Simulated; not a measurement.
## Simulated STM of Pd(110)-(3x1)-S, longbridge site

Aim: Tersoff-Hamann images and vacuum spectra of Pd(110)-(3x1)-S, longbridge site.

Calculated with an electronic-structure code; plane-wave DFT, PBE, built-in PAW, in the first sound run; inputs show where later runs differ.

## Step 1: The starting structure

The cell holds 16 atoms: 15 Pd and 1 S. Its edges and angles: a = 3.890 Å, b = 8.252 Å, c = 24.053 Å, α = 90.0°, β = 90.0°, γ = 90.0°. Vacuum lies along c.

## Step 2: Relaxation

The structure is relaxed first, because levels and dipoles at a surface follow the positions of the outer atoms.

input.yaml reads:

```yaml
crystal:
  lattice:
    - [3.89, 0.0, 0.0]
    - [0.0, 8.2519361364, 0.0]
    - [0.0, 0.0, 24.0532955901]
  atoms:
    - { symbol: Pd, position: [0.0, 0.0, 0.3533819292] }
    - { symbol: Pd, position: [0.0, 0.33333333, 0.3533819292] }
    - { symbol: Pd, position: [0.0, 0.66666667, 0.3533819292] }
    - { symbol: Pd, position: [0.5, 0.16666667, 0.4105600687] }
    - { symbol: Pd, position: [0.5, 0.5, 0.4105600687] }
    - { symbol: Pd, position: [0.5, 0.83333333, 0.4105600687] }
    - { symbol: Pd, position: [0.0, 0.0, 0.4677382081] }
    - { symbol: Pd, position: [0.0, 0.33333333, 0.4677382081] }
    - { symbol: Pd, position: [0.0, 0.66666667, 0.4677382081] }
    - { symbol: Pd, position: [0.5, 0.16666667, 0.5249163476] }
    - { symbol: Pd, position: [0.5, 0.5, 0.5249163476] }
    - { symbol: Pd, position: [0.5, 0.83333333, 0.5249163476] }
    - { symbol: Pd, position: [0.0, 0.0, 0.582094487] }
    - { symbol: Pd, position: [0.0, 0.33333333, 0.582094487] }
    - { symbol: Pd, position: [0.0, 0.66666667, 0.582094487] }
    - { symbol: S, position: [0.5, 0.0, 0.6466180708] }
kpoints:
  mp_grid: { grid: [7, 4, 1] }
hamiltonian:
  xc: pbe
scf:
  occupations: { method: fermi_dirac, width: 0.1 }
  convergence: { dr2_threshold: 1.0e-08 }
efield:
  axis: 3
  dipole_correction: true
  ramp_position: 0.97
  ramp_width: 0.06
relax:
  f_tol: 0.015
  max_steps: 90
  constraints: [{ sites: [0, 1, 2, 3, 4, 5] }]
output:
  write_potential: true
  write_density: true
  volumetric_format: npy
```

Command:

```bash
dft run input.yaml --threads 4 --pin off --max-ram 12288MiB --backend cpu --events-out ev --progress --plain --runs-dir out
```

Numbers of over 12 decimals in the logs are rounded to 6 here.

Output:

```text
Engine: dft, aarch64-unknown-linux-gnu
Pseudopotentials: kind: paw
Pseudopotential: Pd, paw, valence charge 18, recommended cutoff 420 eV (normal), Pd.paw
Pseudopotential: S, paw, valence charge 6, recommended cutoff 420 eV (normal), S.paw
Functional definition: PBE
  parameter kappa = 0.804
  parameter beta = 0.066725
  exchange = pbe_x(kappa = kappa, mu = beta*pi^2/3)
  correlation = pbe_c(beta = beta)
Crystal: 16 atoms, lattice volume = 772.112 Å³
Basis set: ecut = 420 eV, 15143 PW (Γ), exchange–correlation on 54×120×324 points (8 copies of the dense FFT grid, shifted against one another)
Bands: 166, of which v1, the nominal top of the filled ones, is band 138 counted from 1 (137 counted from 0)
Symmetry: 4 space group operations
Space group: Pmm2 (ITA 25), of the structure as read, at distance tolerance 9.2e-5 Å
k-points: 12 of 28
Non-local potential: Pd, projectors of the file, l = 0: 2, l = 1: 2, l = 2: 2, l = 3: 1
Non-local potential: S, projectors of the file, l = 0: 2, l = 1: 2, l = 2: 2
PAW form: soft (Blöchl's): semilocal exchange-correlation on the pseudo side does not see the compensation charge
PAW one-centre angular grid: Pd, 590 points (default); XC on 64 Gauss nodes
PAW one-centre angular grid: S, 110 points (default); XC on 64 Gauss nodes
Initial density: superposition of atomic densities (neutral atoms: chi_scale 0, normalization atom), corrected by the library's trained network
Initial wavefunctions: pseudopotential atomic-orbital guess
Functional: x = pbe(κ = 0.804, μ = 0.219515), c = pbe(β = 0.066725)
SCF iter   1: F=—  HF=-105489.513142 eV  |F-HF|=—  |Δ(HF+E_count)|=         —  Δρ=6.71e-3  dr2=1.73e0  ethr=1.77e-3  p=-0.121 e·Å  D=-2.83e-2 V/Å  ΔV_dip=0.68 eV  dr2_dipole=5.55e-4  V_vac-E_F(+/−)=5.24/4.56 eV  ⟨swp⟩=7.2  Hψ=8634  notcnv=0  defer=80
efield: sawtooth ramp at fractional position 0.9700 (set: `efield.ramp_position`, or a place that a band, a saddle search or an elastic batch's reference lends), width 0.0600; the density the first Hamiltonian is built on has a dipole p = -0.121 e·Å; the dipole correction subtracts the counter field D = -2.83e-2 V/Å, which shifts the + side's vacuum level by +0.68 eV against the − side's; the planar-averaged density in the ramp window peaks in size at 2.7e-6 e/Å³
preconditioner: auto → LDOS  [metal: Δε(μ)=0.010 eV  Ē_g=6.541 eV  σ=0.100 eV  W_gap=0.02  n_scr=168 (ndim 8)  ℏωp=16.7 eV  f_vac=0.626  D(μ)=31.88/eV (n_scr^D=264)  β→1.0]
SCF iter   2: F=—  HF=-105489.466776 eV  |F-HF|=—  |Δ(HF+E_count)|=   4.64e-2  Δρ=4.80e-3  dr2=2.51e-1  ethr=6.28e-4  p=-0.124 e·Å  D=-2.90e-2 V/Å  ΔV_dip=0.70 eV  dr2_dipole=1.38e-3  V_vac-E_F(+/−)=5.48/4.79 eV  ⟨swp⟩=2.5  Hψ=2442  notcnv=0  defer=137
SCF iter   3: F=—  HF=-105489.448041 eV  |F-HF|=—  |Δ(HF+E_count)|=   1.87e-2  Δρ=1.86e-3  dr2=1.48e-1  ethr=9.08e-5  p=-0.131 e·Å  D=-3.07e-2 V/Å  ΔV_dip=0.74 eV  dr2_dipole=6.84e-4  V_vac-E_F(+/−)=5.48/4.74 eV  ⟨swp⟩=2.0  Hψ=2965  notcnv=0  defer=137
SCF iter   4: F=—  HF=-105489.439053 eV  |F-HF|=—  |Δ(HF+E_count)|=   8.99e-3  Δρ=1.07e-3  dr2=1.57e-2  ethr=5.36e-5  p=-0.131 e·Å  D=-3.07e-2 V/Å  ΔV_dip=0.74 eV  dr2_dipole=7.18e-4  V_vac-E_F(+/−)=5.53/4.79 eV  ⟨swp⟩=2.2  Hψ=2473  notcnv=0  defer=137
SCF iter   5: F=—  HF=-105489.439180 eV  |F-HF|=—  |Δ(HF+E_count)|=   1.27e-4  Δρ=4.27e-4  dr2=3.59e-3  ethr=5.68e-6  p=-0.131 e·Å  D=-3.06e-2 V/Å  ΔV_dip=0.74 eV  dr2_dipole=1.52e-4  V_vac-E_F(+/−)=5.53/4.80 eV  ⟨swp⟩=2.1  Hψ=2594  notcnv=0  defer=137
SCF iter   6: F=—  HF=-105489.439215 eV  |F-HF|=—  |Δ(HF+E_count)|=   3.52e-5  Δρ=1.65e-4  dr2=3.63e-4  ethr=1.30e-6  p=-0.129 e·Å  D=-3.03e-2 V/Å  ΔV_dip=0.73 eV  dr2_dipole=2.34e-6  V_vac-E_F(+/−)=5.52/4.80 eV  ⟨swp⟩=2.0  Hψ=2565  notcnv=0  defer=137
SCF iter   7: F=—  HF=-105489.439213 eV  |F-HF|=—  |Δ(HF+E_count)|=   2.19e-6  Δρ=6.88e-5  dr2=8.67e-5  ethr=1.31e-7  p=-0.129 e·Å  D=-3.02e-2 V/Å  ΔV_dip=0.73 eV  dr2_dipole=2.54e-6  V_vac-E_F(+/−)=5.52/4.80 eV  ⟨swp⟩=2.2  Hψ=2825  notcnv=0  defer=137
SCF iter   8: F=—  HF=-105489.439323 eV  |F-HF|=—  |Δ(HF+E_count)|=   1.09e-4  Δρ=3.72e-5  dr2=1.99e-5  ethr=3.14e-8  p=-0.129 e·Å  D=-3.02e-2 V/Å  ΔV_dip=0.73 eV  dr2_dipole=6.09e-7  V_vac-E_F(+/−)=5.52/4.80 eV  ⟨swp⟩=2.0  Hψ=2307  notcnv=0  defer=137
SCF iter   9: F=—  HF=-105489.439146 eV  |F-HF|=—  |Δ(HF+E_count)|=   1.76e-4  Δρ=1.72e-5  dr2=5.09e-6  ethr=7.23e-9  p=-0.129 e·Å  D=-3.02e-2 V/Å  ΔV_dip=0.73 eV  dr2_dipole=1.66e-7  V_vac-E_F(+/−)=5.52/4.80 eV  ⟨swp⟩=1.7  Hψ=2235  notcnv=0  defer=137
SCF iter  10: F=—  HF=-105489.439147 eV  |F-HF|=—  |Δ(HF+E_count)|=   7.11e-7  Δρ=7.88e-6  dr2=8.82e-7  ethr=1.84e-9  p=-0.129 e·Å  D=-3.02e-2 V/Å  ΔV_dip=0.73 eV  dr2_dipole=7.14e-11  V_vac-E_F(+/−)=5.52/4.80 eV  ⟨swp⟩=1.7  Hψ=2207  notcnv=0  defer=137
SCF iter  11: F=—  HF=-105489.439148 eV  |F-HF|=—  |Δ(HF+E_count)|=   7.09e-7  Δρ=2.30e-6  dr2=1.40e-7  ethr=3.19e-10  p=-0.129 e·Å  D=-3.02e-2 V/Å  ΔV_dip=0.73 eV  dr2_dipole=5.13e-9  V_vac-E_F(+/−)=5.52/4.80 eV  ⟨swp⟩=1.8  Hψ=2333  notcnv=0  defer=137
SCF iter  12: F=—  HF=-105489.439148 eV  |F-HF|=—  |Δ(HF+E_count)|=   1.11e-7  Δρ=1.10e-6  dr2=2.76e-8  ethr=5.07e-11  p=-0.129 e·Å  D=-3.02e-2 V/Å  ΔV_dip=0.73 eV  dr2_dipole=2.41e-9  V_vac-E_F(+/−)=5.52/4.80 eV  ⟨swp⟩=2.0  Hψ=2289  notcnv=0  defer=137
SCF iter  13: F=-105489.439148 eV  HF=-105489.439148 eV  |F-HF|=2.80e-8  |Δ(HF+E_count)|=   2.49e-8  Δρ=5.63e-7  dr2=4.65e-9  ethr=3.62e-12  p=-0.129 e·Å  D=-3.02e-2 V/Å  ΔV_dip=0.73 eV  dr2_dipole=1.28e-10  V_vac-E_F(+/−)=5.52/4.80 eV  ⟨swp⟩=8.5  Hψ=11848  notcnv=0
SCF 1 converged in 13 iterations: F = -105489.439148 eV  dr2 = 4.65e-9
  greatest PAW one-centre occupation: 0.999 electrons in one spin orbital (limit 2), on the Pd atom at site 14 (counted from 0), in its partial waves of l = 0
relax step   1: F+E_penalty+E_count = -105489.43914785 eV  Δ(F+E_penalty+E_count) = +0.000e0 eV  max|allowed force component| = 1.979e0 eV/Å  Δτ_max = 0.0000 Å  (13 SCF iters, accepted)
Initial density: handed on by an earlier stage of this run
Initial wavefunctions: those handed on with the density
iter 1 solved again at ethr=9.54e-4 eV; its pass at ethr=3.10e-3 eV (dr2=2.63e0 eV) is discarded
SCF iter   1: F=—  HF=-105490.099988 eV  |F-HF|=—  |Δ(HF+E_count)|=         —  Δρ=9.19e-3  dr2=2.62e0  ethr=9.54e-4  p=-0.129 e·Å  D=-3.02e-2 V/Å  ΔV_dip=0.73 eV  dr2_dipole=6.25e-1  V_vac-E_F(+/−)=5.51/4.79 eV  ⟨swp⟩=1.0  Hψ=7172  notcnv=0  defer=135
[...]
SCF 3 converged in 12 iterations: F = -105490.051556 eV  dr2 = 5.67e-9
relax step   3: F+E_penalty+E_count = -105490.05155560 eV  Δ(F+E_penalty+E_count) = -8.211e-2 eV  max|allowed force component| = 6.435e-2 eV/Å  Δτ_max = 0.1678 Å  (12 SCF iters, accepted)
[...]
relax step   4: F+E_penalty+E_count = -105490.05276199 eV  Δ(F+E_penalty+E_count) = -1.206e-3 eV  max|allowed force component| = 4.051e-2 eV/Å  Δτ_max = 0.0183 Å  (10 SCF iters, accepted)
SCF iter   1: F=—  HF=-105490.053580 eV  |F-HF|=—  |Δ(HF+E_count)|=         —  Δρ=3.82e-4  dr2=1.48e-3  ethr=4.06e-6  p=-0.053 e·Å  D=-1.23e-2 V/Å  ΔV_dip=0.30 eV  dr2_dipole=1.16e-4  V_vac-E_F(+/−)=5.05/4.75 eV  ⟨swp⟩=2.4  Hψ=3536  notcnv=0  defer=138
efield: sawtooth ramp at fractional position 0.9700 (set: `efield.ramp_position`, or a place that a band, a saddle search or an elastic batch's reference lends), width 0.0600; the density the first Hamiltonian is built on has a dipole p = -0.053 e·Å; the dipole correction subtracts the counter field D = -1.23e-2 V/Å, which shifts the + side's vacuum level by +0.30 eV against the − side's; the planar-averaged density in the ramp window peaks in size at 6.5e-7 e/Å³
preconditioner: auto → LDOS  [metal: Δε(μ)=0.010 eV  Ē_g=6.661 eV  σ=0.100 eV  W_gap=0.02  n_scr=168 (ndim 8)  ℏωp=16.7 eV  f_vac=0.630  D(μ)=31.08/eV (n_scr^D=252)  β→1.0]
SCF iter   2: F=—  HF=-105490.053551 eV  |F-HF|=—  |Δ(HF+E_count)|=   2.89e-5  Δρ=2.35e-4  dr2=7.51e-4  ethr=5.38e-7  p=-0.054 e·Å  D=-1.26e-2 V/Å  ΔV_dip=0.30 eV  dr2_dipole=2.20e-5  V_vac-E_F(+/−)=5.05/4.75 eV  ⟨swp⟩=2.6  Hψ=3491  notcnv=0  defer=140
SCF iter   3: F=—  HF=-105490.053381 eV  |F-HF|=—  |Δ(HF+E_count)|=   1.70e-4  Δρ=8.36e-5  dr2=1.32e-4  ethr=2.72e-7  p=-0.054 e·Å  D=-1.25e-2 V/Å  ΔV_dip=0.30 eV  dr2_dipole=4.70e-6  V_vac-E_F(+/−)=5.05/4.75 eV  ⟨swp⟩=2.1  Hψ=3123  notcnv=0  defer=140
SCF iter   4: F=—  HF=-105490.053362 eV  |F-HF|=—  |Δ(HF+E_count)|=   1.94e-5  Δρ=3.11e-5  dr2=1.57e-5  ethr=4.77e-8  p=-0.054 e·Å  D=-1.26e-2 V/Å  ΔV_dip=0.30 eV  dr2_dipole=9.43e-7  V_vac-E_F(+/−)=5.05/4.75 eV  ⟨swp⟩=2.0  Hψ=2788  notcnv=0  defer=140
SCF iter   5: F=—  HF=-105490.053180 eV  |F-HF|=—  |Δ(HF+E_count)|=   1.81e-4  Δρ=1.28e-5  dr2=3.13e-6  ethr=5.68e-9  p=-0.054 e·Å  D=-1.26e-2 V/Å  ΔV_dip=0.30 eV  dr2_dipole=4.82e-8  V_vac-E_F(+/−)=5.05/4.75 eV  ⟨swp⟩=2.1  Hψ=2524  notcnv=0  defer=140
SCF iter   6: F=—  HF=-105490.053181 eV  |F-HF|=—  |Δ(HF+E_count)|=   7.15e-7  Δρ=6.28e-6  dr2=5.31e-7  ethr=1.14e-9  p=-0.054 e·Å  D=-1.26e-2 V/Å  ΔV_dip=0.30 eV  dr2_dipole=8.98e-10  V_vac-E_F(+/−)=5.05/4.75 eV  ⟨swp⟩=1.5  Hψ=1927  notcnv=0  defer=140
SCF iter   7: F=—  HF=-105490.053181 eV  |F-HF|=—  |Δ(HF+E_count)|=   1.80e-7  Δρ=2.88e-6  dr2=1.42e-7  ethr=1.92e-10  p=-0.054 e·Å  D=-1.26e-2 V/Å  ΔV_dip=0.30 eV  dr2_dipole=6.59e-9  V_vac-E_F(+/−)=5.05/4.75 eV  ⟨swp⟩=2.2  Hψ=2662  notcnv=0  defer=140
SCF iter   8: F=—  HF=-105490.053181 eV  |F-HF|=—  |Δ(HF+E_count)|=   1.33e-7  Δρ=1.37e-6  dr2=3.09e-8  ethr=5.16e-11  p=-0.054 e·Å  D=-1.26e-2 V/Å  ΔV_dip=0.30 eV  dr2_dipole=1.92e-9  V_vac-E_F(+/−)=5.05/4.75 eV  ⟨swp⟩=1.4  Hψ=1894  notcnv=0  defer=139
SCF iter   9: F=-105490.053181 eV  HF=-105490.053181 eV  |F-HF|=8.77e-9  |Δ(HF+E_count)|=   4.78e-8  Δρ=4.05e-7  dr2=2.30e-9  ethr=3.62e-12  p=-0.054 e·Å  D=-1.26e-2 V/Å  ΔV_dip=0.30 eV  dr2_dipole=1.02e-12  V_vac-E_F(+/−)=5.05/4.75 eV  ⟨swp⟩=8.2  Hψ=11902  notcnv=0
SCF 5 converged in 9 iterations: F = -105490.053181 eV  dr2 = 2.30e-9
relax step   5: F+E_penalty+E_count = -105490.05318126 eV  Δ(F+E_penalty+E_count) = -4.193e-4 eV  max|allowed force component| = 7.814e-3 eV/Å  Δτ_max = 0.0068 Å  (9 SCF iters, accepted)
NSCF: frozen V_eff on 12 k-points
the band table was solved once a step of the walk had ended and its energy, with any forces and stress, was formed, with the checks that follow a solve (9865 applications of the Hamiltonian). They found nothing against the state; the energy, forces and stress were not computed again (output.eigenvalues in the input reference)
SCF converged after 9 iterations
Free energy (F): -105490.053181 eV
Harris-Foulkes:  -105490.053181 eV  (|F-HF|=8.77e-9)
Internal energy: -105489.062043 eV  (E = F + TS)
E sigma→0 (E₀):  -105489.557612 eV
Entropy (-TS):   -0.991138 eV (-61.946 meV/atom)
Fermi energy:    2.464452 eV
Dipole field:    D = -0.012613 V/Å  (p = -0.053818 e·Å, saw-weighted, corrected)
Work function:   Φ+ = 5.0542 eV   Φ− = 4.7508 eV
Levels:          The Fermi level and band energies are counted from a zero that moves with the ramp; work functions are not
--- Per-component energies (eV) ---
  E_band       = -6690.367607
  E_kinetic    = 7807.655901
  E_local      = -451974.153647  (includes V_loc(G=0)·N_el)
  E_nonlocal   = 3294.316502
  E_hartree    = 221192.787692
  E_xc         = -2616.564483
  E_vxc        = -3246.693806  (∫ρ·V_xc dr)
  E_paw        = -56859.361435  (= ΣΔE_a)
  E_vpaw       = -4954.833512  (= ΣTr[D̂ρ^β])
  E_aug_tail   = 0.003317  (compensation charges beyond the density's cutoff)
  E_efield     = 0.000339  (sawtooth field / dipole correction)
  E_vefield    = -2.229901  (∫n·V_field dr)
  E_ewald      = 173666.253772
  E_smearing   = -0.991138  (= −TS)
  E_closure    = -0.000000  (closes the sum)
  Σ components = -105490.053181   (vs F -105490.053181, Δ=0.00e0)
--- Forces (eV/Å), atoms counted from 1 ---
  atom   1  Pd     0.00000000     0.00000000     0.18929301
  atom   2  Pd     0.00000000    -0.01425931     0.28745850
  atom   3  Pd     0.00000000     0.01425931     0.28745850
  atom   4  Pd     0.00000000     0.04096236    -0.21829003
  atom   5  Pd     0.00000000     0.00000000    -0.32318012
  atom   6  Pd     0.00000000    -0.04096236    -0.21829003
  atom   7  Pd     0.00000000     0.00000000    -0.00407504
  atom   8  Pd     0.00000000     0.00017893     0.00047449
  atom   9  Pd     0.00000000    -0.00017893     0.00047449
  atom  10  Pd     0.00000000     0.00023304     0.00121374
  atom  11  Pd     0.00000000     0.00000000     0.00049612
  atom  12  Pd     0.00000000    -0.00023304     0.00121374
  atom  13  Pd     0.00000000     0.00000000     0.00200268
  atom  14  Pd     0.00000000    -0.00781387    -0.00153758
  atom  15  Pd     0.00000000     0.00781387    -0.00153758
  atom  16  S      0.00000000     0.00000000    -0.00315721
  max |Σ_I F_I| component: 1.77e-5 eV/Å
--- Band table (eV; the first three rows and the last of 12) ---
  k-point 0: bands = [... 134 lower, 2.2597, 2.3193, 2.3206, 2.5138, 2.5219, 2.6016, 2.6032, 2.6615, ... 24 higher]
  k-point 1: bands = [... 134 lower, 2.3298, 2.3935, 2.4476, 2.4865, 2.5152, 2.6321, 2.6700, 2.8976, ... 24 higher]
  k-point 2: bands = [... 134 lower, 2.3254, 2.3781, 2.4914, 2.5433, 2.5610, 2.6741, 2.6781, 3.0288, ... 24 higher]
  k-point 11: bands = [... 134 lower, 2.3747, 2.4081, 2.4583, 2.5101, 2.5219, 2.5443, 2.7636, 3.4452, ... 24 higher]
--- Relaxed structure (5 steps of the walk, 5 accepted, 0 SCFs on fresh bases) ---
  F+E_penalty+E_count = -105490.05318126 eV   max|allowed force component| = 7.814e-3 eV/Å
  atoms:
    - { symbol: Pd, position: [0.0, 0.0, 0.3533819292] }
    - { symbol: Pd, position: [0.0, 0.33333333, 0.3533819292] }
    - { symbol: Pd, position: [0.0, 0.66666667, 0.3533819292] }
    - { symbol: Pd, position: [0.5, 0.16666667, 0.410560] }
    - { symbol: Pd, position: [0.5, 0.5, 0.410560] }
    - { symbol: Pd, position: [0.5, 0.83333333, 0.410560] }
    - { symbol: Pd, position: [0.0, 0.0, 0.468944] }
    - { symbol: Pd, position: [0.0, 0.333613, 0.469599] }
    - { symbol: Pd, position: [0.0, 0.666387, 0.469599] }
    - { symbol: Pd, position: [0.5, 0.167203, 0.530302] }
    - { symbol: Pd, position: [0.5, 0.5, 0.529597] }
    - { symbol: Pd, position: [0.5, 0.832797, 0.530302] }
    - { symbol: Pd, position: [0.0, 0.0, 0.586908] }
    - { symbol: Pd, position: [0, 0.336905, 0.585332] }
    - { symbol: Pd, position: [0, 0.663095, 0.585332] }
    - { symbol: S, position: [0.5, 0.0, 0.631374] }
```

Run time: 4.3 min. Hardware: 4 threads of Arm Neoverse V2, shared host; peak memory 2.9 GiB; 16 min of CPU time.

The steps of the relaxation:

```tsv
step	energy less that of the first step (eV)	largest force component (eV/Å)
1	0.0000	1.9794
2	-0.5303	0.8619
3	-0.6124	0.0644
4	-0.6136	0.0405
5	-0.6140	0.0078
```

Forces are held to the 4 operations that the run works with; a distortion that breaks them can't arise in this run.

The atoms that moved most (Å):

```tsv
atom	dx	dy	dz	length
S16	0.000	0.000	-0.367	0.367
Pd10	0.000	0.004	0.130	0.130
Pd12	0.000	-0.004	0.130	0.130
Pd13	0.000	0.000	0.116	0.116
Pd11	0.000	0.000	0.113	0.113
Pd15	0.000	-0.029	0.078	0.083
Pd14	0.000	0.029	0.078	0.083
Pd8	0.000	0.002	0.045	0.045
```

Numbers from this step:

| Item | Value |
| --- | --- |
| energy at zero smearing | -105489.5576 eV |
| work function, upper face | 5.054 eV |
| work function, lower face | 4.751 eV |
| dipole along the normal | -0.05382 e·Å |
| step between the vacuum levels | 0.3034 eV |

The relaxation took 5 steps and lowered the energy by 0.61 eV; the largest force on the free atoms ends at 0.0078 eV/Å.

The work function of the upper face is 5.05 eV.

(Part 1 of 4 ends here.)

[Logs are printed without paths, hosts, clocks, repeated set-up lines and the standing remarks that a program may print on its own settings, such as how far it seeks lower states.]

[Hosts, paths, dates, database ids (printed as entryN), source tags and the programs' standing remarks are cut or masked in the printed files.]
